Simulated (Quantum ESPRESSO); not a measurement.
# The valence band of H3CCl as photoemission sees it, part 3 of 8

Wanted: projected DOS of H3CCl, weighted into photoemission and X-ray emission spectra, at several levels of theory.

Quantum ESPRESSO 7.5; DFT, PBEsol, plane waves, ultrasoft GBRV pseudopotentials, scalar-relativistic (the session's first sound run).

So far. Step 2 (The base run: self-consistent run): At this level the gap is 5.43 eV on the k-mesh of the self-consistent run, which can miss the band edges.

## 4. Projected DOS and spectra

projwfc.x splits the states by atom and shell, which the spectra need, since each shell has its own cross section.

The input, projwfc.in:

```
&projwfc
  prefix = 'pes'
  outdir = './tmp'
  filpdos = 'pes'
  ngauss = 0
  degauss = 0.00735
  DeltaE = 0.05
  Emin = -35.22
  Emax = 12.78
/
```

On the command line:

```bash
OMP_NUM_THREADS=1 mpirun -n 4 projwfc.x -nk 4 -in projwfc.in > projwfc.out
```

What it wrote:

```text
[banner, memory and clock lines left out]
Program PROJWFC v.7.5 starts

          URL

     ./tmp/pes.save/

     IMPORTANT: XC functional enforced from input :
     Exchange-correlation= PBESOL
                           (   1   4  10   8   0   0   0)
     Any further DFT definition will be discarded
     Please, verify this is what you really want

     G-vector sticks info

     negative rho (up, down):  2.995E-02 0.000E+00

     Gaussian broadening (read from input): ngauss,degauss=   0    0.007350

     Calling projwave ....

  Problem Sizes
  natomwfc =           22
  nbnd     =           38
  nkstot   =          124
  npwx     =         3712
  nkb      =           64

     Atomic states used for projection
     (read from pseudopotential files):

     state #   1: atom   1 (Cl ), wfc  1 (l=0 m= 1)
     state #   2: atom   1 (Cl ), wfc  2 (l=1 m= 1)
     state #   3: atom   1 (Cl ), wfc  2 (l=1 m= 2)
     state #   4: atom   1 (Cl ), wfc  2 (l=1 m= 3)
     state #   5: atom   2 (Cl ), wfc  1 (l=0 m= 1)
     state #   6: atom   2 (Cl ), wfc  2 (l=1 m= 1)
     state #   7: atom   2 (Cl ), wfc  2 (l=1 m= 2)
     state #   8: atom   2 (Cl ), wfc  2 (l=1 m= 3)
     state #   9: atom   3 (C  ), wfc  1 (l=0 m= 1)
     state #  10: atom   3 (C  ), wfc  2 (l=1 m= 1)
     state #  11: atom   3 (C  ), wfc  2 (l=1 m= 2)
     state #  12: atom   3 (C  ), wfc  2 (l=1 m= 3)
     state #  13: atom   4 (C  ), wfc  1 (l=0 m= 1)
     state #  14: atom   4 (C  ), wfc  2 (l=1 m= 1)
     state #  15: atom   4 (C  ), wfc  2 (l=1 m= 2)
     state #  16: atom   4 (C  ), wfc  2 (l=1 m= 3)
     state #  17: atom   5 (H  ), wfc  1 (l=0 m= 1)
     state #  18: atom   6 (H  ), wfc  1 (l=0 m= 1)
     state #  19: atom   7 (H  ), wfc  1 (l=0 m= 1)
     state #  20: atom   8 (H  ), wfc  1 (l=0 m= 1)
     state #  21: atom   9 (H  ), wfc  1 (l=0 m= 1)
     state #  22: atom  10 (H  ), wfc  1 (l=0 m= 1)

 k =   0.0000000000  0.0000000000  0.0000000000
==== e(   1) =   -15.90388 eV ====
     psi = 0.304*[#   1]+0.304*[#   5]+0.086*[#   9]+0.086*[#  13]+0.024*[#  17]
          +0.024*[#  18]+0.024*[#  19]+0.024*[#  20]+0.023*[#  21]+0.023*[#  22]
          +0.013*[#  10]+0.013*[#  14]+0.012*[#  12]+0.012*[#  16]+0.006*[#   2]
          +0.006*[#   6]+0.005*[#   4]+0.005*[#   8]
    |psi|^2 = 0.995
==== e(   2) =   -15.72223 eV ====
     psi = 0.326*[#   1]+0.326*[#   5]+0.085*[#   9]+0.085*[#  13]+0.026*[#  10]
          +0.026*[#  14]+0.017*[#  21]+0.017*[#  22]+0.014*[#  12]+0.014*[#  16]
          +0.009*[#  17]+0.009*[#  18]+0.009*[#  19]+0.009*[#  20]+0.006*[#   2]
          +0.006*[#   6]+0.005*[#   4]+0.005*[#   8]
    |psi|^2 = 0.995
==== e(   3) =   -11.10813 eV ====
     psi = 0.183*[#   9]+0.183*[#  13]+0.103*[#   1]+0.103*[#   5]+0.055*[#  17]
          +0.055*[#  18]+0.055*[#  19]+0.055*[#  20]+0.035*[#  21]+0.035*[#  22]
          +0.023*[#   2]+0.023*[#   6]+0.021*[#  10]+0.021*[#  14]+0.012*[#   4]
          +0.012*[#   8]+0.006*[#  12]+0.006*[#  16]
    |psi|^2 = 0.985
==== e(   4) =   -10.71529 eV ====
     psi = 0.193*[#   9]+0.193*[#  13]+0.142*[#   1]+0.142*[#   5]+0.033*[#  17]
          +0.033*[#  18]+0.033*[#  19]+0.033*[#  20]+0.033*[#  21]+0.033*[#  22]
          +0.015*[#   2]+0.015*[#   6]+0.015*[#  10]+0.015*[#  14]+0.014*[#   4]
          +0.014*[#   8]+0.013*[#  12]+0.013*[#  16]
    |psi|^2 = 0.979
==== e(   5) =    -5.17313 eV ====
     psi = 0.186*[#  12]+0.186*[#  16]+0.112*[#  21]+0.112*[#  22]+0.100*[#  10]
          +0.100*[#  14]+0.045*[#   2]+0.045*[#   6]+0.017*[#  17]+0.017*[#  18]
          +0.017*[#  19]+0.017*[#  20]+0.010*[#   4]+0.010*[#   8]+0.002*[#   9]
          +0.002*[#  13]+0.002*[#   1]+0.002*[#   5]
    |psi|^2 = 0.982
==== e(   6) =    -5.04833 eV ====
     psi = 0.141*[#  10]+0.141*[#  14]+0.141*[#   4]+0.141*[#   8]+0.115*[#   2]
          +0.115*[#   6]+0.031*[#  17]+0.031*[#  18]+0.031*[#  19]+0.031*[#  20]
          +0.021*[#  12]+0.021*[#  16]+0.011*[#   1]+0.011*[#   5]+0.002*[#  21]
          +0.002*[#  22]
    |psi|^2 = 0.991
==== e(   7) =    -4.78988 eV ====
     psi = 0.285*[#  11]+0.285*[#  15]+0.074*[#  17]+0.074*[#  18]+0.074*[#  19]
          +0.074*[#  20]+0.061*[#   3]+0.061*[#   7]
    |psi|^2 = 0.990
==== e(   8) =    -4.78448 eV ====
     psi = 0.210*[#  12]+0.210*[#  16]+0.113*[#  21]+0.113*[#  22]+0.075*[#  10]
          +0.075*[#  14]+0.064*[#   2]+0.064*[#   6]+0.013*[#  17]+0.013*[#  18]
          +0.013*[#  19]+0.013*[#  20]+0.007*[#   4]+0.007*[#   8]+0.001*[#   1]
          +0.001*[#   5]
    |psi|^2 = 0.990
==== e(   9) =    -4.69292 eV ====
     psi = 0.299*[#  11]+0.299*[#  15]+0.076*[#  17]+0.076*[#  18]+0.076*[#  19]
          +0.076*[#  20]+0.044*[#   3]+0.044*[#   7]
    |psi|^2 = 0.990
==== e(  10) =    -4.46473 eV ====
     psi = 0.182*[#   4]+0.182*[#   8]+0.107*[#  10]+0.107*[#  14]+0.096*[#   2]
          +0.096*[#   6]+0.044*[#  12]+0.044*[#  16]+0.027*[#   1]+0.027*[#   5]
          +0.012*[#  17]+0.012*[#  18]+0.012*[#  19]+0.012*[#  20]+0.007*[#  21]
          +0.007*[#  22]
    |psi|^2 = 0.981
==== e(  11) =    -1.86907 eV ====
     psi = 0.251*[#   2]+0.251*[#   6]+0.181*[#   4]+0.181*[#   8]+0.032*[#  21]
[...]
+0.002*[#  20]
    |psi|^2 = 0.993
==== e(  12) =    -1.61383 eV ====
     psi = 0.450*[#   3]+0.450*[#   7]+0.016*[#  11]+0.016*[#  15]+0.016*[#  17]
          +0.016*[#  18]+0.016*[#  19]+0.016*[#  20]
    |psi|^2 = 0.997
==== e(  13) =    -1.59088 eV ====
     psi = 0.251*[#   4]+0.251*[#   8]+0.185*[#   2]+0.185*[#   6]+0.031*[#  21]
[...]
+0.005*[#  17]+0.005*[#  18]+0.005*[#  19]+0.005*[#  20]
    |psi|^2 = 0.996
==== e(  14) =    -1.28541 eV ====
     psi = 0.436*[#   3]+0.436*[#   7]+0.034*[#  11]+0.034*[#  15]+0.014*[#  17]
          +0.014*[#  18]+0.014*[#  19]+0.014*[#  20]
    |psi|^2 = 0.996
==== e(  15) =     4.81355 eV ====
     psi = 0.093*[#   9]+0.093*[#  13]+0.090*[#  12]+0.090*[#  16]+0.086*[#   4]
[...]
+0.023*[#  20]+0.001*[#  21]+0.001*[#  22]
    |psi|^2 = 0.894
==== e(  16) =     5.04408 eV ====
     psi = 0.132*[#   9]+0.132*[#  13]+0.083*[#  17]+0.083*[#  18]+0.083*[#  19]
[...]
+0.007*[#   5]+0.006*[#  12]+0.006*[#  16]
    |psi|^2 = 0.818
[...]
+0.002*[#  18]+0.002*[#  19]+0.002*[#  20]
[...]
+0.003*[#   5]+0.001*[#   4]+0.001*[#   8]
[...]
+0.040*[#  20]
[...]
+0.006*[#  22]+0.003*[#  12]+0.003*[#  16]
[...]
+0.095*[#  20]
[...]
psi = 0.002*[#  21]+0.002*[#  22]
[...]
+0.016*[#  15]
[...]
+0.003*[#   4]+0.003*[#   8]+0.001*[#   9]+0.001*[#  13]
[...]
psi = 0.003*[#  17]+0.003*[#  18]+0.003*[#  19]+0.003*[#  20]
[...]
+0.002*[#   2]+0.002*[#   6]+0.002*[#   9]+0.002*[#  13]
[...]
+0.094*[#  15]+0.005*[#   3]+0.005*[#   7]
[...]
+0.001*[#   6]
[...]
+0.002*[#   4]+0.002*[#   8]+0.002*[#   2]+0.002*[#   6]
[...]
+0.001*[#   6]
[...]
+0.002*[#  20]
[...]
+0.002*[#   8]
[...]
+0.002*[#  12]+0.002*[#  16]
[...]
+0.001*[#  20]
[...]
psi = 0.001*[#  17]+0.001*[#  18]+0.001*[#  19]+0.001*[#  20]
[...]
k =   0.0000000000  0.0000000000  0.0901278621
[...]
+0.006*[#   6]+0.005*[#   4]+0.005*[#   8]
[...]
+0.008*[#   5]
[...]
+0.005*[#   5]
[...]
+0.013*[#  20]
[...]
+0.002*[#  20]
[...]
+0.005*[#  17]+0.005*[#  18]+0.005*[#  19]+0.005*[#  20]
[...]
+0.003*[#   4]+0.003*[#   8]+0.001*[#   9]+0.001*[#  13]
[...]
psi = 0.003*[#  17]+0.003*[#  18]+0.003*[#  19]+0.003*[#  20]
[...]
+0.002*[#   4]+0.002*[#   8]+0.002*[#   9]+0.002*[#  13]
[...]
+0.001*[#   4]+0.001*[#   8]
[...]
k =   0.0000000000  0.0000000000  0.1802557243
[...]
+0.004*[#  17]+0.004*[#  18]+0.004*[#  19]+0.004*[#  20]
[...]
+0.003*[#   9]+0.003*[#  13]+0.003*[#  10]+0.003*[#  14]
[...]
+0.002*[#  10]+0.002*[#  14]+0.002*[#   2]+0.002*[#   6]
[...]
+0.002*[#   4]+0.002*[#   8]
[...]
+0.003*[#   9]+0.003*[#  13]+0.001*[#   2]+0.001*[#   6]
[...]
+0.002*[#  19]+0.002*[#  20]+0.001*[#   2]+0.001*[#   6]
[...]
+0.002*[#   9]+0.002*[#  13]+0.001*[#   2]+0.001*[#   6]
[...]
+0.001*[#  10]+0.001*[#  14]
[...]
k =   0.0000000000  0.0000000000 -0.2703835864
[...]
+0.008*[#   9]+0.008*[#  13]+0.005*[#   2]+0.005*[#   6]
[...]
+0.008*[#   9]+0.008*[#  13]+0.005*[#   2]+0.005*[#   6]
[...]
+0.001*[#   2]+0.001*[#   6]+0.001*[#  10]+0.001*[#  14]
[...]
+0.001*[#  21]+0.001*[#  22]
[...]
+0.001*[#  21]+0.001*[#  22]
[...]
k =   0.0636506785  0.0807997295  0.0000000000
[...]
+0.001*[#   9]+0.001*[#  13]
[...]
+0.001*[#   9]+0.001*[#  13]
[...]
+0.001*[#   4]+0.001*[#   8]
[...]
+0.002*[#  12]+0.002*[#  16]
[...]
+0.001*[#  12]+0.001*[#  16]
[...]
+0.003*[#  19]+0.003*[#  20]
[...]
k =   0.0636506785  0.0807997295  0.0901278621
[...]
+0.001*[#   9]+0.001*[#  13]
[...]
+0.001*[#   9]+0.001*[#  13]
[...]
+0.001*[#  21]+0.001*[#  22]
[...]
+0.004*[#  12]+0.004*[#  16]
[...]
k =   0.0636506785  0.0807997295  0.1802557243
[...]
k =   0.0636506785  0.0807997295 -0.2703835864
[...]
+0.001*[#   3]+0.001*[#   7]
[...]
+0.001*[#  10]+0.001*[#  14]
[...]
+0.001*[#  10]+0.001*[#  14]
[...]
k =   0.1273013569  0.1615994589  0.0000000000
[...]
+0.002*[#   7]
[...]
+0.001*[#   6]+0.001*[#   8]
[...]
+0.001*[#  11]+0.001*[#  15]
[...]
+0.027*[#   1]+0.027*[#   5]
[...]
+0.001*[#   7]
[...]
+0.002*[#  13]
[...]
+0.009*[#  12]+0.009*[#  16]+0.003*[#   9]+0.003*[#  13]+0.002*[
[... cut ...]
[...]
+0.001*[#   7]
[...]
+0.002*[#   8]
[...]
k =  -0.0636506785 -0.7271975652 -0.2703835864
[...]
+0.001*[#   3]+0.001*[#   7]
[...]
+0.001*[#   3]+0.001*[#   7]
[...]
+0.003*[#   4]+0.003*[#   6]+0.003*[#   8]
[...]
+0.010*[#  12]+0.010*[#  16]+0.008*[#  11]+0.008*[#  15]
[...]
+0.001*[#   8]
[...]
+0.001*[#   8]
[...]
+0.004*[#  11]+0.004*[#  15]+0.001*[#  10]+0.001*[#  14]
[...]
+0.004*[#  11]+0.004*[#  15]+0.001*[#  10]+0.001*[#  14]
[...]
+0.002*[#  12]+0.002*[#  16]+0.001*[#  21]+0.001*[#  22]
[...]
+0.002*[#  12]+0.002*[#  16]+0.001*[#  21]+0.001*[#  22]
[...]
+0.004*[#  10]+0.004*[#  14]+0.003*[#  11]+0.003*[#  15]
[...]
+0.004*[#  10]+0.004*[#  14]+0.003*[#  11]+0.003*[#  15]
[...]
k =   0.0000000000 -0.6463978357  0.0000000000
[...]
+0.006*[#   6]+0.005*[#   4]+0.005*[#   8]
[...]
+0.006*[#   6]+0.005*[#   4]+0.005*[#   8]
    |psi|^2 = 0.995
==== e(   3) =   -10.93266 eV ====
     psi = 0.185*[#   9]+0.185*[#  13]+0.112*[#   1]+0.112*[#   5]+0.048*[#  17]
[...]
+0.012*[#  14]+0.009*[#  12]+0.009*[#  16]
    |psi|^2 = 0.988
==== e(   4) =   -10.87309 eV ====
     psi = 0.189*[#   9]+0.189*[#  13]+0.105*[#   1]+0.105*[#   5]+0.049*[#  21]
[...]
+0.017*[#   2]+0.017*[#   6]+0.016*[#   4]+0.016*[#   8]+0.012*[#  12]
          +0.012*[#  16]+0.011*[#  10]+0.011*[#  14]
    |psi|^2 = 0.990
==== e(   5) =    -5.70231 eV ====
     psi = 0.264*[#  11]+0.264*[#  15]+0.088*[#   3]+0.088*[#   7]+0.068*[#  17]
          +0.068*[#  18]+0.068*[#  19]+0.068*[#  20]
    |psi|^2 = 0.976
==== e(   6) =    -5.33713 eV ====
     psi = 0.175*[#  10]+0.175*[#  14]+0.100*[#  12]+0.100*[#  16]+0.079*[#  21]
          +0.079*[#  22]+0.068*[#   4]+0.068*[#   8]+0.029*[#  17]+0.029*[#  18]
          +0.029*[#  19]+0.029*[#  20]+0.010*[#   2]+0.010*[#   6]
    |psi|^2 = 0.984
==== e(   7) =    -5.24312 eV ====
     psi = 0.293*[#  11]+0.293*[#  15]+0.072*[#  17]+0.072*[#  18]+0.072*[#  19]
          +0.072*[#  20]+0.055*[#   3]+0.055*[#   7]
    |psi|^2 = 0.983
==== e(   8) =    -5.17523 eV ====
     psi = 0.208*[#  12]+0.208*[#  16]+0.099*[#   2]+0.099*[#   6]+0.098*[#  21]
          +0.098*[#  22]+0.052*[#  10]+0.052*[#  14]+0.012*[#  17]+0.012*[#  18]
          +0.012*[#  19]+0.012*[#  20]+0.009*[#   4]+0.009*[#   8]+0.004*[#   1]
          +0.004*[#   5]
    |psi|^2 = 0.987
==== e(   9) =    -4.63949 eV ====
     psi = 0.154*[#   2]+0.154*[#   6]+0.137*[#  12]+0.137*[#  16]+0.102*[#   4]
          +0.102*[#   8]+0.041*[#  21]+0.041*[#  22]+0.028*[#  10]+0.028*[#  14]
          +0.023*[#   1]+0.023*[#   5]+0.004*[#  17]+0.004*[#  18]+0.004*[#  19]
          +0.004*[#  20]+0.001*[#   9]+0.001*[#  13]
    |psi|^2 = 0.986
==== e(  10) =    -4.57966 eV ====
     psi = 0.185*[#  10]+0.185*[#  14]+0.158*[#   4]+0.158*[#   8]+0.075*[#   2]
          +0.075*[#   6]+0.025*[#  17]+0.025*[#  18]+0.025*[#  19]+0.025*[#  20]
          +0.017*[#   1]+0.017*[#   5]+0.007*[#  12]+0.007*[#  16]+0.001*[#  21]
```

Wall time 2 s (4 MPI ranks of Arm Neoverse V1, shared host).

This step gave:

* zero of energy: valence-band maximum
* gap from the DOS mesh: 5.465 eV
* share of occupied states in no projected shell: 0.0104 of the occupied states in the window

The DOS has structure finer than the step of the table below, so its rows give means over 1 eV, whole bins alone (the curve runs from -14.9 to 14.0 eV). Peaks (eV: height): total -14.4: 16.1, -9.7: 13.4, -3.3: 14.6, -0.2: 13.1; Cl 3p -3.3: 6.87, -0.2: 11.1, 6.4: 1.68; C 2p -14.4: 1.13, -3.7: 5.33, -3.3: 5.31, 6.4: 2.19; H 1s -9.7: 3.74, -3.7: 2.66, 8.0: 1.42, 9.0: 2.22; C 2s -14.4: 2.73, -9.7: 4.99, 6.1: 0.746.

DOS against E, zero at the valence-band maximum; means over each step; values in states/eV/cell:

```
E (eV)   total    Cl 3p     C 2p     H 1s     C 2s    Cl 3s
   -14    2.23   0.0501    0.156    0.171    0.377     1.47
   -13       0        0        0        0        0        0
   -12       0        0        0        0        0        0
   -11       0        0        0        0        0        0
   -10    3.76    0.251    0.180     1.03     1.40    0.843
    -9   0.242   0.0153   0.0121   0.0599   0.0914   0.0595
    -8       0        0        0        0        0        0
    -7       0        0        0        0        0        0
    -6       0        0        0        0        0        0
    -5   0.198   0.0395    0.102   0.0515   8.4e-5   1.8e-4
    -4    7.89     1.42     4.22     2.08  0.00764   0.0334
    -3    3.91     1.78     1.46    0.468  0.00746    0.147
    -2       0        0        0        0        0        0
    -1    2.05     1.76   0.0859    0.184  0.00370   6.0e-4
     0    5.95     5.06    0.388    0.444   0.0108  0.00166
     1       0        0        0        0        0        0
     2       0        0        0        0        0        0
     3       0        0        0        0        0        0
     4       0        0        0        0        0        0
     5  0.0433  0.00786  0.00930  0.00869  0.00964  0.00223
     6    3.59    0.925     1.16    0.317    0.475    0.190
     7   0.696    0.149    0.216    0.108   0.0704   0.0297
     8    3.09    0.134    0.492    0.944    0.178   0.0277
     9    5.19    0.124    0.791     1.64    0.124   0.0153
    10    3.60   0.0427    0.399    0.924    0.118  0.00413
    11    3.38   0.0218    0.214    0.339   0.0441  0.00200
    12    3.59   0.0318    0.262    0.341   0.0422  0.00449
    13    3.53   0.0242    0.191    0.281   0.0436  0.00315
```

Sums over each group's atoms; a table of it gives point samples, which can step over narrow peaks. The DOS of the group by E, zero at the valence-band maximum; values in states/eV:

| E (eV) | Cl1: Cl 3p | C3: C 2p | H5: H 1s | C3: C 2s | H9: H 1s | Cl1: Cl 3s |
| --- | --- | --- | --- | --- | --- | --- |
| -14 | 3.9e-5 | 1.2e-4 | 7.7e-5 | 2.8e-4 | 3.9e-5 | 0.00111 |
| -13 | 0 | 0 | 0 | 0 | 0 | 0 |
| -12 | 0 | 0 | 0 | 0 | 0 | 0 |
| -11 | 0 | 0 | 0 | 0 | 0 | 0 |
| -10 | 0.112 | 0.0778 | 0.321 | 0.601 | 0.143 | 0.355 |
| -9 | 0 | 0 | 0 | 0 | 0 | 0 |
| -8 | 0 | 0 | 0 | 0 | 0 | 0 |
| -7 | 0 | 0 | 0 | 0 | 0 | 0 |
| -6 | 0 | 0 | 0 | 0 | 0 | 0 |
| -5 | 0 | 0 | 0 | 0 | 0 | 0 |
| -4 | 1.50 | 4.67 | 1.39 | 0.0106 | 0.928 | 0.0290 |
| -3 | 0.518 | 0.380 | 0.0514 | 0.00236 | 0.0613 | 0.0459 |
| -2 | 0 | 0 | 0 | 0 | 0 | 0 |
| -1 | 0.514 | 0.0170 | 0.0404 | 2.5e-4 | 0.0196 | 7.4e-5 |
| 0 | 5.02 | 0.445 | 0.263 | 0.00804 | 0.142 | 0.00107 |
| 1 | 0 | 0 | 0 | 0 | 0 | 0 |
| 2 | 0 | 0 | 0 | 0 | 0 | 0 |
| 3 | 0 | 0 | 0 | 0 | 0 | 0 |
| 4 | 0 | 0 | 0 | 0 | 0 | 0 |
| 5 | 0 | 0 | 0 | 0 | 0 | 0 |
| 6 | 1.10 | 1.35 | 0.238 | 0.620 | 0.198 | 0.223 |
| 7 | 0.0449 | 0.0799 | 0.0523 | 0.0306 | 0.0191 | 0.0110 |
| 8 | 0.190 | 0.660 | 0.928 | 0.263 | 0.326 | 0.0394 |
| 9 | 0.169 | 0.980 | 1.11 | 0.137 | 0.883 | 0.0220 |
| 10 | 0.0434 | 0.431 | 0.690 | 0.135 | 0.324 | 0.00378 |
| 11 | 0.0246 | 0.240 | 0.225 | 0.0440 | 0.141 | 0.00201 |
| 12 | 0.0379 | 0.305 | 0.236 | 0.0519 | 0.170 | 0.00547 |
| 13 | 0.0204 | 0.153 | 0.165 | 0.0366 | 0.0676 | 0.00261 |

Simulated valence spectra by photon energy, shown to 13 eV, since a deeper line would dwarf them at some energies; the 100 % can be that line's tail at the edge; this run's widths, added to any smearing of the DOS itself: Gaussian 0.45 eV, Lorentzian 0.05 eV plus 0.03 an eV of depth. Table of intensity by binding energy, zero at the valence-band maximum; values in % of the maximum within 13 eV:

| binding energy (eV) | 21.2 eV | 40.8 eV | 1253.6 eV | 1486.7 eV | 9251.7 eV |
| --- | --- | --- | --- | --- | --- |
| -1.0 | 0.617 | 0.348 | 0.599 | 0.609 | 0.313 |
| -0.5 | 2.67 | 1.10 | 2.63 | 2.64 | 0.990 |
| 0.0 | 57.9 | 20.5 | 57.6 | 57.6 | 19.0 |
| 0.5 | 83.5 | 27.8 | 83.8 | 83.8 | 27.7 |
| 1.0 | 13.5 | 4.56 | 13.5 | 13.5 | 4.60 |
| 1.5 | 1.51 | 1.07 | 1.29 | 1.31 | 0.670 |
| 2.0 | 1.43 | 1.45 | 0.992 | 1.02 | 0.680 |
| 2.5 | 3.03 | 3.33 | 1.95 | 2.01 | 1.43 |
| 3.0 | 27.6 | 28.3 | 19.8 | 20.4 | 14.5 |
| 3.5 | 76.0 | 90.5 | 39.5 | 40.5 | 26.7 |
| 4.0 | 68.5 | 95.2 | 19.6 | 19.7 | 9.19 |
| 4.5 | 30.2 | 41.2 | 9.05 | 9.08 | 3.95 |
| 5.0 | 3.86 | 5.22 | 1.46 | 1.50 | 0.994 |
| 5.5 | 1.29 | 1.76 | 0.719 | 0.760 | 0.739 |
| 6.0 | 0.742 | 1.05 | 0.591 | 0.639 | 0.759 |
| 6.5 | 0.522 | 0.784 | 0.594 | 0.652 | 0.875 |
| 7.0 | 0.429 | 0.704 | 0.683 | 0.758 | 1.10 |
| 7.5 | 0.415 | 0.757 | 0.888 | 0.992 | 1.50 |
| 8.0 | 0.496 | 1.00 | 1.34 | 1.50 | 2.31 |
| 8.5 | 0.817 | 1.79 | 2.54 | 2.86 | 4.43 |
| 9.0 | 2.58 | 5.91 | 8.63 | 9.69 | 15.0 |
| 9.5 | 14.0 | 32.2 | 46.9 | 52.6 | 81.1 |
| 10.0 | 10.6 | 24.2 | 34.9 | 39.1 | 60.2 |
| 10.5 | 1.80 | 4.16 | 6.21 | 6.98 | 10.9 |
| 11.0 | 0.623 | 1.54 | 2.56 | 2.89 | 4.69 |
| 11.5 | - | 0.963 | 1.89 | 2.16 | 3.67 |
| 12.0 | - | 0.816 | 1.95 | 2.23 | 3.96 |
| 12.5 | - | 0.897 | 2.55 | 2.94 | 5.37 |

(Continued in part 4 of 8.)

[Logs are printed without paths, hosts, clocks, repeated set-up lines and the standing remarks that a program may print on its own settings, such as how far it seeks lower states.]

[Hosts, paths, dates, database ids (printed as entryN), source tags and the programs' standing remarks are cut or masked in the printed files.]

[Maps of the electrostatic potential energy from the unnamed code leave out the sawtooth potential of an applied field or a dipole correction, so their vacuum need not be flat; work functions include it.]

[Peak lists hold at most the 14 tallest peaks of each spectrum; further lines can be left out.]
